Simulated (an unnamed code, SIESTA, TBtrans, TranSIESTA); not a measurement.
**2 layers of Ca in Na(110), on the host's in-plane sites: electron transport**

A study of how the conductance of 2 layers of Ca in Na(110), on the host's in-plane sites changes with the level of theory. The current runs along the third cell vector; the first and last atoms are layers of the leads.

Program: SIESTA 5.4.2, TranSIESTA 5.4.2, TBtrans 5.4.2 and the unnamed code. Level of theory: PBE, numerical atomic orbitals (DZP), PseudoDojo norm-conserving files converted to PSML; other levels are named step by step, in the first sound run; inputs show where later runs differ. Results are calculated unless marked as measured.

This is a report of a sequence of runs, with most program output left out.

### Step 1. The structure

The cell holds 14 atoms: 12 Na and 2 Ca. Its edges and angles: a = 4.200 Å, b = 3.637 Å, c = 42.380 Å, α = 90.0°, β = 90.0°, γ = 54.7°. Regions: left electrode layer, 4 atoms (4 Na); scattering region, 6 atoms (4 Na and 2 Ca); right electrode layer, 4 atoms (4 Na). The structure's axis is c.

As a file:

```xyz
14
Lattice="4.2000 0.0000 0.0000 2.1000 2.9698 0.0000 0.0000 0.0000 42.3804" Properties=species:S:1:pos:R:3 pbc="T T T"
Na    0.0000    0.0000    1.4849
Na    2.1000    0.0000    4.4548
Na    0.0000    0.0000    7.4246
Na    2.1000    0.0000   10.3945
Na    0.0000    0.0000   13.3643
Na    2.1000    0.0000   16.3342
Ca    0.0000    0.0000   19.5046
Ca    2.1000    0.0000   22.8758
Na    0.0000    0.0000   26.0462
Na    2.1000    0.0000   29.0161
Na    0.0000    0.0000   31.9859
Na    2.1000    0.0000   34.9558
Na    0.0000    0.0000   37.9256
Na    2.1000    0.0000   40.8955
```

### Step 2. The electrode

The half-infinite leads enter through self-energies, which come from the Hamiltonian of one bulk principal layer. This run also gives the lead's Fermi level, to which the junction is matched.

Contents of ELEC.fdf:

```
SystemLabel ELEC
NumberOfAtoms 4
NumberOfSpecies 2
%block ChemicalSpeciesLabel
  1 11 Na
  2 20 Ca
%endblock ChemicalSpeciesLabel
LatticeConstant 1.0 Ang
%block LatticeVectors
  4.200000 0.000000 0.000000
  2.100000 2.969848 0.000000
  0.000000 0.000000 11.879394
%endblock LatticeVectors
AtomicCoordinatesFormat Ang
%block AtomicCoordinatesAndAtomicSpecies
  0.000000 0.000000 1.484924 1
  2.100000 0.000000 4.454773 1
  0.000000 0.000000 7.424621 1
  2.100000 0.000000 10.394470 1
%endblock AtomicCoordinatesAndAtomicSpecies
XC.Functional GGA
XC.Authors PBE
PAO.BasisSize DZP
PAO.EnergyShift 0.01 Ry
PAO.SplitNorm 0.15
Mesh.Cutoff 300 Ry
ElectronicTemperature 300 K
Spin non-polarized
MaxSCFIterations 200
SCF.MustConverge true
SCF.DM.Tolerance 0.0001
SCF.H.Tolerance 0.001 eV
SCF.Mixer.Method Pulay
SCF.Mixer.Weight 0.05
SCF.Mixer.History 10
WriteMullikenPop 1
%block kgrid.MonkhorstPack
  6 0 0 0.0
  0 8 0 0.0
  0 0 8 0.0
%endblock kgrid.MonkhorstPack
Diag.ParallelOverK true
TS.HS.Save true
TS.DE.Save true
```

Launch:

```
$ OMP_NUM_THREADS=1 mpirun -n 4 siesta ELEC.fdf > dzp.lead.out
```

Numbers from this step:

```yaml
free_energy: -4973.0308 eV
fermi_energy: -3.244 eV
orbitals: 36
largest_coupling_past_the_next_principal_layer: 0 eV
```

SIESTA lists orbital radii in bohr. The longest on the lead's atoms, 8.81 bohr, is 4.66 Å, so two such orbitals overlap up to 9.32 Å; the nearest atoms of layers two apart are 15.00 Å apart. The projectors of the pseudopotentials let the Hamiltonian reach a little farther than the overlap.

The open system couples each principal layer to its neighbours alone. The stored Hamiltonian has no element past the next layer.

### Step 3. Self-consistent junction, 0 V, case PBE, DZP

This step: PBE, numerical atomic orbitals (DZP), PseudoDojo norm-conserving files converted to PSML; open system by non-equilibrium Green functions (TranSIESTA 5.4.2).

The scattering region is made self-consistent with the leads attached; the density comes from a contour in the complex plane, and the charge is free to flow in or out.

Contents of DEV.fdf:

```
SystemLabel DEV
NumberOfAtoms 14
NumberOfSpecies 2
%block ChemicalSpeciesLabel
  1 11 Na
  2 20 Ca
%endblock ChemicalSpeciesLabel
LatticeConstant 1.0 Ang
%block LatticeVectors
  4.200000 0.000000 0.000000
  2.100000 2.969848 0.000000
  0.000000 0.000000 42.380413
%endblock LatticeVectors
AtomicCoordinatesFormat Ang
%block AtomicCoordinatesAndAtomicSpecies
  0.000000 0.000000 1.484924 1
  2.100000 0.000000 4.454773 1
  0.000000 0.000000 7.424621 1
  2.100000 0.000000 10.394470 1
  0.000000 0.000000 13.364318 1
  2.100000 0.000000 16.334167 1
  0.000000 0.000000 19.504649 2
  2.100000 0.000000 22.875764 2
  0.000000 0.000000 26.046247 1
  2.100000 0.000000 29.016095 1
  0.000000 0.000000 31.985943 1
  2.100000 0.000000 34.955792 1
  0.000000 0.000000 37.925640 1
  2.100000 0.000000 40.895489 1
%endblock AtomicCoordinatesAndAtomicSpecies
XC.Functional GGA
XC.Authors PBE
PAO.BasisSize DZP
PAO.EnergyShift 0.01 Ry
PAO.SplitNorm 0.15
Mesh.Cutoff 300 Ry
ElectronicTemperature 300 K
Spin non-polarized
MaxSCFIterations 200
SCF.MustConverge true
SCF.DM.Tolerance 0.002
SCF.H.Tolerance 0.03 eV
TS.SCF.DM.Tolerance 0.0001
TS.SCF.H.Tolerance 2.205e-04 Ry
SCF.Mixer.Method Pulay
SCF.Mixer.Weight 0.05
SCF.Mixer.History 10
WriteMullikenPop 1
%block kgrid.MonkhorstPack
  6 0 0 0.0
  0 8 0 0.0
  0 0 2 0.0
%endblock kgrid.MonkhorstPack
%block TS.Elecs
  Left
  Right
%endblock TS.Elecs
%block TS.Elec.Left
  HS ELEC.TSHS
  DM-init bulk
  chemical-potential Left
  semi-inf-direction -A3
  electrode-position 1
  bulk true
  Eta 0.0001 eV
  Out-of-core true
  tbt.Out-of-core false
%endblock TS.Elec.Left
%block TS.Elec.Right
  HS ELEC.TSHS
  DM-init bulk
  chemical-potential Right
  semi-inf-direction +A3
  electrode-position end -1
  bulk true
  Eta 0.0001 eV
  Out-of-core true
  tbt.Out-of-core false
%endblock TS.Elec.Right
%block TS.ChemPots
  Left
  Right
%endblock TS.ChemPots
%block TS.ChemPot.Left
  mu V/2
  contour.eq
    begin
      C-Left
      T-Left
    end
%endblock TS.ChemPot.Left
%block TS.Contour.C-Left
  part circle
  from -80.0 eV + V/2 to -10 kT + V/2
  points 40
  method g-legendre
%endblock TS.Contour.C-Left
%block TS.Contour.T-Left
  part tail
  from prev to inf
  points 10
  method g-fermi
%endblock TS.Contour.T-Left
%block TS.ChemPot.Right
  mu -V/2
  contour.eq
    begin
      C-Right
      T-Right
    end
%endblock TS.ChemPot.Right
%block TS.Contour.C-Right
  part circle
  from -80.0 eV - V/2 to -10 kT - V/2
  points 40
  method g-legendre
%endblock TS.Contour.C-Right
%block TS.Contour.T-Right
  part tail
  from prev to inf
  points 10
  method g-fermi
%endblock TS.Contour.T-Right
TS.Elecs.Neglect.Principal true
TS.Contours.Eq.Pole 2.5 eV
%block TS.Contours.nEq
  neq
%endblock TS.Contours.nEq
%block TS.Contour.nEq.neq
  part line
  from -|V|/2 - 5 kT to |V|/2 + 5 kT
  delta 0.02 eV
  method mid-rule
%endblock TS.Contour.nEq.neq
Diag.ParallelOverK true
SaveElectrostaticPotential true
DM.UseSaveDM true
SolutionMethod transiesta
TS.Voltage 0 eV
TS.SCF.dQ.Converge false
TS.Contours.nEq.Eta 0.005 eV
```

Launch:

```
$ OMP_NUM_THREADS=1 mpirun -n 4 siesta DEV.fdf > dzp.scf0.out
```

This step gave:

```yaml
orbitals: 126
excess_charge_of_the_open_region: -1.78e-4 e
```

The open region is not held to a fixed charge; it ends 1.8e-4 electron under neutrality, which is small.

### Step 4. T(E) at 0 V, case PBE, DZP

This step: PBE, numerical atomic orbitals (DZP), PseudoDojo norm-conserving files converted to PSML; open system by non-equilibrium Green functions (TBtrans 5.4.2).

T(E) comes from the Green function of the saved Hamiltonian with both leads attached, energy by energy.

Contents of TBT.fdf:

```
TS.Voltage 0 eV
%block TBT.k
  12 0 0 0.0
  0 14 0 0.0
  0 0 1 0.0
%endblock TBT.k
%block TBT.Contour.line
  from -1.02 eV to 1.02 eV
  delta 0.04 eV
  method mid-rule
%endblock TBT.Contour.line
TBT.T.Bulk true
TBT.DOS.Gf true
TBT.T.Eig 0
TBT.Elecs.Eta 0.0001 eV
%include DEV.fdf
```

Launch:

```
$ OMP_NUM_THREADS=1 mpirun -n 4 tbtrans TBT.fdf > dzp.tbt0.out
```

Numbers from this step:

| Quantity | Value |
| --- | --- |
| transmission at the Fermi level | 0.7265 |
| open channels of the lead | 0.8625 |
| conductance | 0.7275 G₀ |
| conductance per area | 4.52e14 S/m² |
| thermopower | -3.115 μV/K |

One spin. Table of transmission by energy, zero at the Fermi level:

| energy (eV) | transmission |
| --- | --- |
| -1.000 | 0.491 |
| -0.920 | 0.514 |
| -0.880 | 0.528 |
| -0.800 | 0.548 |
| -0.720 | 0.566 |
| -0.640 | 0.584 |
| -0.600 | 0.593 |
| -0.520 | 0.610 |
| -0.440 | 0.636 |
| -0.360 | 0.651 |
| -0.320 | 0.659 |
| -0.240 | 0.676 |
| -0.160 | 0.685 |
| -0.120 | 0.704 |
| -0.040 | 0.712 |
| 0.000 | 0.726 |
| 0.040 | 0.743 |
| 0.120 | 0.771 |
| 0.160 | 0.770 |
| 0.240 | 0.773 |
| 0.320 | 0.759 |
| 0.360 | 0.772 |
| 0.440 | 0.781 |
| 0.520 | 0.786 |
| 0.600 | 0.795 |
| 0.640 | 0.795 |
| 0.720 | 0.791 |
| 0.800 | 0.773 |
| 0.880 | 0.730 |
| 0.920 | 0.708 |
| 1.000 | 0.652 |

At the mean Fermi level; k in fractions of b1, b2. Transmission by k, the first 40 of 86 rows:

| k1 | k2 | weight | t |
| --- | --- | --- | --- |
| -0.4167 | 2.00e-17 | 0.0119 | 0.817 |
| -0.3333 | 2.87e-17 | 0.0119 | 0.9622 |
| -0.25 | 1.27e-17 | 0.0119 | 0.9283 |
| -0.1667 | 1.44e-17 | 0.0119 | 0.9256 |
| -0.08333 | 7.19e-18 | 0.0119 | 0.923 |
| 0 | 0 | 0.005952 | 0.9205 |
| 0.5 | -2.55e-17 | 0.005952 | 0.3747 |
| -0.4167 | 0.07143 | 0.0119 | 0.7762 |
| -0.3333 | 0.07143 | 0.0119 | 0.9999 |
| -0.25 | 0.07143 | 0.0119 | 0.9432 |
| -0.1667 | 0.07143 | 0.0119 | 0.9284 |
| -0.08333 | 0.07143 | 0.0119 | 0.9275 |
| 0 | 0.07143 | 0.0119 | 0.9244 |
| 0.08333 | 0.07143 | 0.0119 | 0.9224 |
| 0.1667 | 0.07143 | 0.0119 | 0.9245 |
| 0.25 | 0.07143 | 0.0119 | 0.9266 |
| 0.3333 | 0.07143 | 0.0119 | 0.9385 |
| 0.4167 | 0.07143 | 0.0119 | 0.9965 |
| 0.5 | 0.07143 | 0.0119 | 0.8689 |
| -0.4167 | 0.1429 | 0.0119 | 1.58e-7 |
| -0.3333 | 0.1429 | 0.0119 | 0.2185 |
| -0.25 | 0.1429 | 0.0119 | 0.9887 |
| -0.1667 | 0.1429 | 0.0119 | 0.9409 |
| -0.08333 | 0.1429 | 0.0119 | 0.9319 |
| 0 | 0.1429 | 0.0119 | 0.9297 |
| 0.08333 | 0.1429 | 0.0119 | 0.9268 |
| 0.1667 | 0.1429 | 0.0119 | 0.9251 |
| 0.25 | 0.1429 | 0.0119 | 0.9268 |
| 0.3333 | 0.1429 | 0.0119 | 0.934 |
| 0.4167 | 0.1429 | 0.0119 | 0.9726 |
| 0.5 | 0.1429 | 0.0119 | 0.9086 |
| -0.4167 | 0.2143 | 0.0119 | 0.2427 |
| -0.3333 | 0.2143 | 0.0119 | 1.28e-7 |
| -0.25 | 0.2143 | 0.0119 | 0.863 |
| -0.1667 | 0.2143 | 0.0119 | 0.9909 |
| -0.08333 | 0.2143 | 0.0119 | 0.9507 |
| 0 | 0.2143 | 0.0119 | 0.9367 |
| 0.08333 | 0.2143 | 0.0119 | 0.9309 |
| 0.1667 | 0.2143 | 0.0119 | 0.9272 |
| 0.25 | 0.2143 | 0.0119 | 0.9267 |

Mulliken DOS an atom, one spin over height of the atomic layer and energy from the Fermi level.

Values in states/eV, 22 rows by 6 columns, each cell a mean:
```
0.196 0.213 0.256 0.256 0.213 0.196
0.294 0.414 0.328 0.329 0.415 0.294
0.282 0.346 0.278 0.278 0.346 0.283
0.239 0.227 0.277 0.277 0.227 0.239
0.229 0.215 0.230 0.230 0.215 0.229
0.223 0.233 0.250 0.250 0.233 0.223
0.224 0.238 0.243 0.243 0.238 0.224
0.207 0.209 0.259 0.259 0.209 0.207
0.208 0.225 0.241 0.241 0.225 0.208
0.217 0.270 0.278 0.278 0.270 0.217
0.205 0.191 0.189 0.189 0.191 0.205
0.195 0.183 0.204 0.204 0.183 0.195
0.194 0.180 0.212 0.212 0.180 0.194
0.195 0.171 0.152 0.152 0.171 0.195
0.185 0.163 0.127 0.127 0.163 0.185
0.179 0.160 0.140 0.140 0.160 0.179
0.181 0.163 0.235 0.235 0.163 0.181
0.173 0.148 0.111 0.111 0.148 0.173
0.169 0.144 0.106 0.106 0.144 0.169
0.169 0.141 0.107 0.107 0.141 0.169
0.168 0.138 0.101 0.101 0.138 0.168
0.158 0.131 0.095 0.095 0.131 0.158
```
Columns: height of the atomic layer (Å) from 13.4 to 29.0 (not evenly spaced); rows upwards: energy from the Fermi level (eV) from -1 to 1.

One spin. The open channels of the lead by energy, zero at the Fermi level:

energy (eV), open channels of the lead and a bar from the least value:
```
   -1.000       0.59 
   -0.920       0.64 ###
   -0.800       0.64 ###
   -0.720       0.65 ####
   -0.600       0.68 ######
   -0.520       0.71 ########
   -0.440       0.73 #########
   -0.320       0.78 ############
   -0.240       0.80 #############
   -0.160       0.80 ##############
   -0.040       0.86 #################
    0.000       0.86 #################
    0.040       0.87 ##################
    0.160       0.90 ###################
    0.240       0.90 ####################
    0.320       0.92 #####################
    0.440       0.95 #######################
    0.520       0.98 #########################
    0.600       1.02 ###########################
    0.720       1.06 ##############################
    0.800       1.05 #############################
    0.920       0.98 #########################
    1.000       0.91 ####################
```

One spin; device region. The density of states, device by energy, zero at the Fermi level; read off at these points:

| energy (eV) | density of states, device (states/eV) |
| --- | --- |
| -1.000 | 0.759 |
| -0.960 | 0.773 |
| -0.880 | 0.818 |
| -0.840 | 0.822 |
| -0.800 | 0.826 |
| -0.720 | 0.833 |
| -0.680 | 0.836 |
| -0.640 | 0.852 |
| -0.560 | 0.883 |
| -0.520 | 0.937 |
| -0.480 | 1.53 |
| -0.440 | 0.940 |
| -0.400 | 0.928 |
| -0.360 | 0.930 |
| -0.280 | 0.976 |
| -0.240 | 1.01 |
| -0.200 | 1.09 |
| -0.120 | 1.16 |
| -0.080 | 1.15 |
| -0.040 | 1.17 |
| 0.000 | 1.18 |
| 0.040 | 1.14 |
| 0.080 | 1.19 |
| 0.120 | 1.79 |
| 0.200 | 1.22 |
| 0.240 | 1.42 |
| 0.280 | 1.44 |
| 0.360 | 1.28 |
| 0.400 | 1.31 |
| 0.440 | 1.55 |
| 0.520 | 1.51 |
| 0.560 | 1.39 |
| 0.640 | 1.34 |
| 0.680 | 1.61 |
| 0.720 | 1.41 |
| 0.800 | 1.31 |
| 0.840 | 3.96 |
| 0.880 | 1.23 |
| 0.920 | 1.54 |
| 0.960 | 1.18 |
| 1.000 | 1.41 |

The conductance is 0.727 G0. By hand: With G0 = 2e²/h = 77.48 µS, G = 0.727 × 77.48 µS = 56.4 µS, a resistance of 17.7 kΩ a cell. Mott's formula S = −(π²k²T/3e) d ln T/dE has the factor 7.33 µV/K × eV at 300 K; T(−0.05 eV) = 0.7102 and T(+0.05 eV) = 0.7449 give a slope of 0.477 per eV and S ≈ -3.50 µV/K, against -3.11 from the full integral. Per area that is a resistance of 0.00221 Ω µm², or 0.345 fΩ m² once the contact resistance of the lead's 0.8617 channels (thermal mean) is taken off.

### Step 5. The same cell by plane waves

This step: PBE, plane waves with PAW; transmission by layers (unnamed code).

Plane waves have no basis tied to the atoms, so this run checks the orbital bases from outside. It uses PAW potentials and a periodic cell whose end atoms stand for the leads. Level: PBE, plane waves with PAW; transmission by layers.

Contents of input.yaml:

```yaml
crystal:
  lattice:
    - [4.2, 0.0, 0.0]
    - [2.1, 2.969848481, 0.0]
    - [0.0, 0.0, 42.3804131828]
  atoms:
    - { symbol: Na, position: [0.0, 0.0, 0.035037984] }
    - { symbol: Na, position: [0.5, 0.0, 0.1051139521] }
    - { symbol: Na, position: [0.0, 0.0, 0.1751899202] }
    - { symbol: Na, position: [0.5, 0.0, 0.2452658882] }
    - { symbol: Na, position: [0.0, 0.0, 0.3153418563] }
    - { symbol: Na, position: [0.5, 0.0, 0.3854178244] }
    - { symbol: Ca, position: [0.0, 0.0, 0.4602279042] }
    - { symbol: Ca, position: [0.5, 0.0, 0.5397720958] }
    - { symbol: Na, position: [0.0, 0.0, 0.6145821756] }
    - { symbol: Na, position: [0.5, 0.0, 0.6846581437] }
    - { symbol: Na, position: [0.0, 0.0, 0.7547341118] }
    - { symbol: Na, position: [0.5, 0.0, 0.8248100798] }
    - { symbol: Na, position: [0.0, 0.0, 0.8948860479] }
    - { symbol: Na, position: [0.5, 0.0, 0.964962016] }
kpoints:
  mp_grid: { grid: [6, 8, 1] }
hamiltonian:
  xc: pbe
scf:
  occupations: { method: fermi_dirac, width: 0.05 }
output:
  transmission: { leads: [[0, 2]], e_range: [-1.0, 1.0], de: 0.04, kmesh: [12, 14] }
  write_potential: true
  write_density: true
  volumetric_format: npy
```

Launch:

```
$ dft run input.yaml --threads 4 --pin off --max-ram 8192MiB --backend cpu --events-out ev --progress --plain --runs-dir out
```

Run time: 3.3 min. Hardware: 4 threads; peak memory 1.4 GiB; 12 min of CPU time.

This step gave:

```
free energy                     : -21470.5700 eV
transmission at the Fermi level : 0.7342
```

One spin. The transmission by energy, zero at the Fermi level:

| energy (eV) | transmission |
| --- | --- |
| -1.000 | 0.529 |
| -0.920 | 0.558 |
| -0.800 | 0.588 |
| -0.720 | 0.602 |
| -0.600 | 0.634 |
| -0.520 | 0.652 |
| -0.440 | 0.661 |
| -0.320 | 0.690 |
| -0.240 | 0.709 |
| -0.160 | 0.723 |
| -0.040 | 0.727 |
| 0.000 | 0.734 |
| 0.040 | 0.743 |
| 0.160 | 0.684 |
| 0.240 | 0.666 |
| 0.320 | 0.649 |
| 0.440 | 0.691 |
| 0.520 | 0.725 |
| 0.600 | 0.789 |
| 0.720 | 0.803 |
| 0.800 | 0.749 |
| 0.920 | 0.621 |
| 1.000 | 0.558 |

One spin. Table of open channels of the lead by energy, zero at the Fermi level:

energy (eV), open channels of the lead and a bar from the least value:
```
   -1.000       0.59 
   -0.920       0.61 #
   -0.800       0.64 ###
   -0.720       0.65 ####
   -0.600       0.68 ######
   -0.520       0.71 #######
   -0.440       0.72 ########
   -0.320       0.78 ############
   -0.240       0.80 #############
   -0.160       0.80 #############
   -0.040       0.86 #################
    0.000       0.86 #################
    0.040       0.88 ##################
    0.160       0.90 ###################
    0.240       0.90 ###################
    0.320       0.92 #####################
    0.440       0.95 ######################
    0.520       0.99 #########################
    0.600       1.04 ############################
    0.720       1.07 ##############################
    0.800       1.05 #############################
    0.920       0.98 #########################
    1.000       0.91 ####################
```

The transmission at the Fermi level is 0.734.

The transmission at the Fermi level comes to 0.734.

### Step 6. Self-consistent junction, 0 V, case basis SZ

This step: PBE, numerical atomic orbitals (SZ), PseudoDojo norm-conserving files converted to PSML; open system by non-equilibrium Green functions (TranSIESTA 5.4.2).

Changed here: basis SZ. A smaller basis is cheaper as a rule and a larger one more complete; the conductance shows what that is worth. The electrode was run again at this level first.

Changes to DEV.fdf since step 3:

```diff
@@ -32,3 +32,3 @@
 XC.Authors PBE
-PAO.BasisSize DZP
+PAO.BasisSize SZ
 PAO.EnergyShift 0.01 Ry
```

Launch:

```
$ OMP_NUM_THREADS=1 mpirun -n 4 siesta DEV.fdf > sz.scf0.out
```

The open region is not held to a fixed charge; it ends 0.0018 electron over neutrality, which is small.

### Step 7. Transmission at zero bias, case basis SZ

This step: PBE, numerical atomic orbitals (SZ), PseudoDojo norm-conserving files converted to PSML; open system by non-equilibrium Green functions (TBtrans 5.4.2).

TBT.fdf is that of step 4.

Launch:

```
$ OMP_NUM_THREADS=1 mpirun -n 4 tbtrans TBT.fdf > sz.tbt0.out
```

One spin. Transmission against energy, zero at the Fermi level:

energy (eV), transmission and a bar from the least value:
```
   -1.000      0.273 ###########################
   -0.960      0.275 ###########################
   -0.880      0.278 ############################
   -0.840      0.279 ############################
   -0.800      0.280 #############################
   -0.720      0.282 #############################
   -0.680      0.283 ##############################
   -0.640      0.283 ##############################
   -0.560      0.284 ##############################
   -0.520      0.284 ##############################
   -0.440      0.283 ##############################
   -0.400      0.282 #############################
   -0.360      0.281 #############################
   -0.280      0.278 ############################
   -0.240      0.277 ############################
   -0.200      0.275 ###########################
   -0.120      0.271 ##########################
   -0.080      0.269 #########################
   -0.040      0.267 #########################
    0.000      0.265 ########################
    0.040      0.263 #######################
    0.080      0.260 ######################
    0.120      0.258 ######################
    0.200      0.252 ####################
    0.240      0.249 ###################
    0.280      0.246 ##################
    0.360      0.239 ################
    0.400      0.236 ###############
    0.440      0.233 ##############
    0.520      0.227 ############
    0.560      0.224 ###########
    0.640      0.218 #########
    0.680      0.214 ########
    0.720      0.211 #######
    0.800      0.205 #####
    0.840      0.202 ####
    0.880      0.199 ###
    0.960      0.193 #
    1.000      0.191
```

The conductance is 0.265 G0, 0.36 times that of the case PBE, DZP. The thermopower is positive, since T(E) falls through the Fermi level. By hand: Mott's formula S = −(π²k²T/3e) d ln T/dE has the factor 7.33 µV/K × eV at 300 K; T(−0.05 eV) = 0.2676 and T(+0.05 eV) = 0.2620 give a slope of -0.211 per eV and S ≈ 1.55 µV/K, against 1.55 from the full integral. Per area that is a resistance of 0.00608 Ω µm², or 4.23 fΩ m² once the contact resistance of the lead's 0.8725 channels (thermal mean) is taken off.

[end of part 1 of 2]

[Logs are printed without paths, hosts, clocks, repeated set-up lines and the standing remarks that a program may print on its own settings, such as how far it seeks lower states.]

[Hosts, paths, dates, database ids (printed as entryN), source tags and the programs' standing remarks are cut or masked in the printed files.]
